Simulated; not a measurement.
# From response functions to U, by hand: CuS in the rock-salt structure

What arithmetic lies between the response of the shell of CuS in the rock-salt structure and its U?

Calculated with an electronic-structure code; PBE, U by linear response; plane waves, U on orthogonalised atomic orbitals unless named otherwise, collinear spin, no spin–orbit coupling.

## 1. The starting structure

It takes space group Fm-3m (No. 225, cubic). The conventional cell has a = 4.784 Å, b = 4.784 Å, c = 4.784 Å, α = 90.00°, β = 90.00°, γ = 90.00°. Nearest to Cu lie 6 S at 2.39 Å. S has 6 Cu at 2.39 Å nearest. rocksalt prototype, lattice guessed from radii. Farther neighbours and most contacts between anions are not listed.

This cell was built for the study (rocksalt prototype, lattice guessed from radii), not taken from an experiment; the compound need not form in this structure.

The parent cell was relaxed beforehand under LDA with U = 6 eV on Cu d, ortho-atomic projectors, from parallel moments.

## 2. The response run

The input, input.yaml:

```yaml
crystal:
  lattice:
    - [0.0, 2.39194766, 2.39194766]
    - [2.39194766, 0.0, 2.39194766]
    - [2.39194766, 2.39194766, 0.0]
  atoms:
    - { symbol: Cu, position: [0.0, 0.0, 0.0] }
    - { symbol: S, position: [0.5, 0.5, 0.5] }
magnetization:
  spin_polarized: true
kpoints:
  mp_grid: { grid: [6, 6, 6] }
hamiltonian:
  xc: pbe
  hubbard:
    sites: [{ species: Cu, l: d, u_eff: linear-response }]
    projectors: ortho-atomic
    lr: { qmesh: [2, 2, 2] }
scf:
  occupations: { method: fermi_dirac, width: 0.05 }
output:
  eigenvalues: true
```

Run with:

```sh
> dft run input.yaml --threads 4 --pin off --max-ram 8192MiB --backend cpu --events-out ev --progress --plain --runs-dir out
```

Numbers of over 12 decimals in the logs are rounded to 6 here.

Output:

```text
Engine: dft, aarch64-unknown-linux-gnu
Pseudopotentials: kind: paw
Pseudopotential: Cu, paw, valence charge 19, recommended cutoff 420 eV (normal), Cu.paw
Pseudopotential: S, paw, valence charge 6, recommended cutoff 420 eV (normal), S.paw
Functional definition: PBE
  parameter kappa = 0.804
  parameter beta = 0.066725
  exchange = pbe_x(kappa = kappa, mu = beta*pi^2/3)
[...]
k-point 0 ↑: bands = [... 9 lower, 6.5375, 11.4195, 11.4195, 11.4195, 16.8194, 22.2033, 22.2033, 22.2033]
  k-point 1 ↑: bands = [... 9 lower, 6.4300, 9.8488, 11.8029, 11.8029, 18.0822, 21.0566, 21.8750, 21.8750]
  k-point 2 ↑: bands = [... 9 lower, 6.6462, 8.2164, 12.5607, 12.5607, 17.4330, 19.7891, 19.7891, 22.6335]
  k-point 15 ↓: bands = [... 9 lower, 7.7214, 8.0315, 8.7956, 9.3337, 16.3774, 19.8963, 22.5272, 23.1175]
Occupation matrices written to <dir>
[key lines of the parts left out:]
SCF converged after 13 iterations
Magnetization: 0.0000 μB (12.5000 up, 12.5000 down)
Free energy (F): -7526.093988 eV
Fermi energy:    11.735871 eV
```

Run time: 8.4 s. Hardware: 4 threads of Arm Neoverse N1, shared host; peak memory 0.35 GiB.

The cell holds one Cu shell, so at each wavevector the bare response χ₀ and the screened one χ are single numbers (electrons per eV of shift):

| q (fractions) | weight | χ₀ | χ |
| --- | --- | --- | --- |
| 0 0 0 | 0.125 | -0.1101 | -0.0602 |
| 0 0 -0.5 | 0.5 | -0.2553 | -0.08499 |
| 0 -0.5 -0.5 | 0.375 | -0.3064 | -0.07626 |

## 3. U from the wavevectors

In the supercell that the mesh stands for, the matrices χ₀ and χ are diagonal in q. The on-site element of χ₀⁻¹ − χ⁻¹ is then the weighted mean of 1/χ₀(q) − 1/χ(q):

| q | 1/χ₀ | 1/χ | difference (eV) | × weight |
| --- | --- | --- | --- | --- |
| 0 0 0 | -9.083 | -16.611 | 7.529 | 0.941 |
| 0 0 -0.5 | -3.917 | -11.766 | 7.849 | 3.925 |
| 0 -0.5 -0.5 | -3.264 | -13.113 | 9.849 | 3.693 |

The sum is U = 8.56 eV.

## 4. What came out

```
U by hand                          : 8.56 eV
the program's plain matrix element : 8.56 eV
the U that it reports              : 8.72 eV
```

The hand sum gives 8.56 eV against the program's plain element of 8.56 eV; it reports 8.72 eV, after a correction for the finite mesh. The point q = 0 alone, where all images are shifted together, would give 7.53 eV. Inverting the averaged responses instead, 1/⟨χ₀⟩ − 1/⟨χ⟩ = 8.82 eV, leaves out how a shift on one site moves its neighbours. U belongs to the state on which the response was measured and to the projectors (ortho-atomic); the state printed in the log is the closing SCF at the computed U. The cell was built from a prototype and relaxed; a distortion that needs a larger cell, or another structure that the compound may prefer, is not captured.

[Logs and program files are shortened in this print: banners, set-up blocks, solver, clock and traceback lines can be left out without a mark of their own.]

[Logs are printed without paths, hosts, clocks, repeated set-up lines and the standing remarks that a program may print on its own settings, such as how far it seeks lower states.]

[Hosts, paths, dates, database ids (printed as entryN), source tags and the programs' standing remarks are cut or masked in the printed files.]

[Where a cell is said to come from a database of computed structures, the database is the Materials Project.]
